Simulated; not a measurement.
# Simulated STM of 1T-BiSI, 2 layers, AB, part 3 of 3

Wanted: filled- and empty-state images of 1T-BiSI, 2 layers, AB.

Plane-wave DFT, PBE-D4, built-in PAW (the session's first sound run).

So far. Step 5 (Another functional: hamiltonian.xc = "lda"): The gap is 1.58 eV. Step 6 (Another functional: hamiltonian.xc = "hse06"): The gap is 2.35 eV, with the valence edge 6.99 eV and the conduction edge 4.64 eV under the upper vacuum level.

### 8. A changed input: efield.ramp_width = 0.15 and efield.amplitude = -0.3

Another changed input: it repeats the earlier run that gave the images with efield.ramp_width from 0.06 to 0.15 and efield.amplitude to -0.3; its output block differs too.

input.yaml reads:

```yaml
crystal:
  lattice:
    - [4.1262800455, 0.0, 0.0]
    - [-2.0631400228, 3.5734633425, 0.0]
    - [0.0, 0.0, 27.1458683355]
  atoms:
    - { symbol: I, position: [0.6666666667, 0.3333333333, 0.3131231573] }
    - { symbol: Bi, position: [0.0, 0.0, 0.3936512531] }
    - { symbol: S, position: [0.3333333333, 0.6666666667, 0.443565233] }
    - { symbol: I, position: [0.0, 0.0, 0.5564320303] }
    - { symbol: Bi, position: [0.3333333333, 0.6666666667, 0.6368765608] }
    - { symbol: S, position: [0.6666666667, 0.3333333333, 0.6868768427] }
kpoints:
  mp_grid: { grid: [18, 18, 1] }
hamiltonian:
  xc: pbe
  dispersion: d4
scf:
  occupations: { method: fermi_dirac, width: 0.05 }
  convergence: { dr2_threshold: 1.0e-09 }
  n_extra_bands: 13
efield:
  axis: 3
  dipole_correction: true
  ramp_position: 0.97
  ramp_width: 0.15
  amplitude: -0.3
output:
  band_densities: [{ e_range: [-1.5, 0] }, { e_range: [0, 1.5] }]
  write_potential: true
  write_density: true
  volumetric_format: npy
```

Started as:

```bash
dft run input.yaml --threads 4 --pin off --max-ram 6144MiB --backend cpu --events-out ev --progress --plain --runs-dir out
```

Run time: 23 s. Hardware: 4 threads of Arm Neoverse V2, shared host; peak memory 1.3 GiB; 92 s of CPU time.

This step gave:

```yaml
gap_on_the_k_mesh: 1.923 eV
dipole_along_the_normal: -0.3311 e·Å
decay_constant_at_minus_1p5_v: 1.270 Å⁻¹
decay_constant_at_plus_1p5_v: 0.9471 Å⁻¹
```

Tip height over the top atom over a1 and a2. Constant current at the density 1.264e-05 e/Å^3, sample bias -1.5 V.

Values in Å, 12 rows by 16 columns, each cell a mean:
```
3.30 3.32 3.35 3.38 3.42 3.45 3.47 3.47 3.47 3.46 3.44 3.41 3.37 3.34 3.32 3.30
3.35 3.35 3.35 3.36 3.37 3.38 3.38 3.38 3.38 3.37 3.37 3.36 3.35 3.35 3.35 3.35
3.41 3.39 3.36 3.34 3.32 3.30 3.30 3.31 3.32 3.34 3.37 3.39 3.42 3.43 3.43 3.43
3.47 3.42 3.37 3.33 3.29 3.27 3.27 3.30 3.35 3.40 3.44 3.48 3.51 3.52 3.52 3.50
3.51 3.45 3.38 3.32 3.28 3.28 3.31 3.37 3.44 3.50 3.54 3.58 3.60 3.60 3.59 3.56
3.52 3.45 3.38 3.33 3.30 3.33 3.39 3.46 3.53 3.59 3.63 3.65 3.66 3.65 3.63 3.58
3.52 3.44 3.38 3.34 3.35 3.40 3.47 3.55 3.61 3.66 3.69 3.70 3.70 3.68 3.64 3.59
3.49 3.42 3.37 3.36 3.40 3.47 3.54 3.61 3.66 3.70 3.72 3.72 3.70 3.67 3.62 3.56
3.44 3.38 3.36 3.38 3.44 3.52 3.58 3.64 3.68 3.71 3.71 3.70 3.68 3.64 3.58 3.51
3.38 3.34 3.35 3.40 3.47 3.54 3.60 3.64 3.67 3.69 3.68 3.66 3.63 3.58 3.51 3.44
3.32 3.32 3.35 3.41 3.47 3.53 3.58 3.61 3.63 3.63 3.62 3.59 3.55 3.49 3.43 3.36
3.29 3.31 3.35 3.40 3.46 3.50 3.54 3.56 3.57 3.56 3.54 3.50 3.46 3.40 3.35 3.31
```
Columns: a1 from 0 to 0.967; rows upwards: a2 from 0 to 0.967.

Tip height over the top atom over a1 and a2. Constant current at the density 2.797e-05 e/Å^3, sample bias +1.5 V.

Ten even steps from '_' (3.40 Å) to '@' (3.59 Å), each cell a mean:
```
______....::::--====++++************++++====--::::..________
____....::::----====++++++******++++++====--::::....________
......::::----====++++++++++++++++++====----::::............
::::::------======++++++++++++++++======----::::::::........
--------========++++++++++++++++========--------::::::::::::
============++++++++++++++++++++++============--------------
++++++++++++++++++++++++++++++++++++++++++++================
++++++++++++++++++++++++++++++++++++++++++++++++++++++++++++
******++++++++++++++++++++++++++****************##**********
********++++++++++++++++++++********########################
******++++++++++++++++++++******######%%%%%%%%%%%%%%%%######
****++++++++======++++++******####%%%%%%@@@@@@@@@@%%%%%%####
**++++++==========++++++****####%%%%@@@@@@@@@@@@@@%%%%%%####
++++================++++**####%%%%@@@@@@@@@@@@@@@@%%%%####**
++====----------====++****##%%%%@@@@@@@@@@@@@@@@%%%%####**++
==------::------====++****##%%%%@@@@@@@@@@@@@@%%%%####**++==
--::::::::::::----==++****##%%%%@@@@@@@@@@@@%%%%##****++==--
::........::::----==++****##%%%%%%@@@@@@%%%%####**++++==--::
............::----==++****##%%%%%%%%%%%%%%####**++====--::..
________....::----==++****######%%%%######****++==--::::....
________....::----==++******##########****++++==--::::..____
________....::--====++++******##********++====--::::..______
```
Columns: a1 from 0 to 0.967; rows upwards: a2 from 0 to 0.967.

```
                                      quantity  this run  earlier run  difference
                 dipole along the normal (e·Å)   -0.3311     -0.06136       -0.27
                decay constant at -1.5 V (Å⁻¹)     1.270        1.404       -0.13
corrugation at -1.5 V, setpoint from 3.5 Å (Å)    0.4649       0.4924      -0.027
                decay constant at +1.5 V (Å⁻¹)    0.9471        1.090       -0.14
corrugation at +1.5 V, setpoint from 3.5 Å (Å)    0.1892       0.1185       0.071
```

The applied field differs between the two, so the dipoles differ in any case.

Besides the dipole, what moves beyond 0.01 in its unit (for the dipole 0.5 % and 5e-5 e·Å, for corrugations under 0.1 Å a tenth of their size): decay constant at +1.5 V (-0.143 Å⁻¹), decay constant at -1.5 V (-0.134 Å⁻¹), corrugation at +1.5 V, setpoint from 3.5 Å (+0.0707 Å) and corrugation at -1.5 V, setpoint from 3.5 Å (-0.0274 Å).

### 9. Results

```yaml
filled_states_sample_bias_minus_1_v_setpoint_the_mean_density_at_3p5_a: corrugation 0.52 Å, highest over S
filled_states_sample_bias_minus_1p5_v_setpoint_the_mean_density_at_3p5_a: corrugation 0.49 Å, highest over S
filled_states_sample_bias_minus_2p5_v_setpoint_the_mean_density_at_3p5_a: corrugation 0.44 Å, highest over S
empty_states_sample_bias_plus_1_v_setpoint_the_mean_density_at_3p5_a: corrugation 0.16 Å, highest over Bi
empty_states_sample_bias_plus_1p5_v_setpoint_the_mean_density_at_3p5_a: corrugation 0.12 Å, highest over S
empty_states_sample_bias_plus_2p5_v_setpoint_the_mean_density_at_3p5_a: corrugation 0.28 Å, highest over S
```

In words: The bright spots lie over S in the filled states and over Bi or, by bias and height, over S in the empty states, with corrugations from 0.12 to 0.52 Å. Between 3 and 5 Å the density falls as exp(−2κz) with κ from 1.09 to 1.46 Å⁻¹, so the current drops by a factor of 8.8 to 18 per ångström. Biases count from the Fermi level of the run, which lies in the gap, so windows that don't reach a band edge give no image. The Tersoff-Hamann model takes an s-wave tip and leaves out forces between tip and sample. Spin-orbit coupling is left out, which matters for the bands of elements this heavy.

[Logs are printed without paths, hosts, clocks, repeated set-up lines and the standing remarks that a program may print on its own settings, such as how far it seeks lower states.]

[Hosts, paths, dates, database ids (printed as entryN), source tags and the programs' standing remarks are cut or masked in the printed files.]
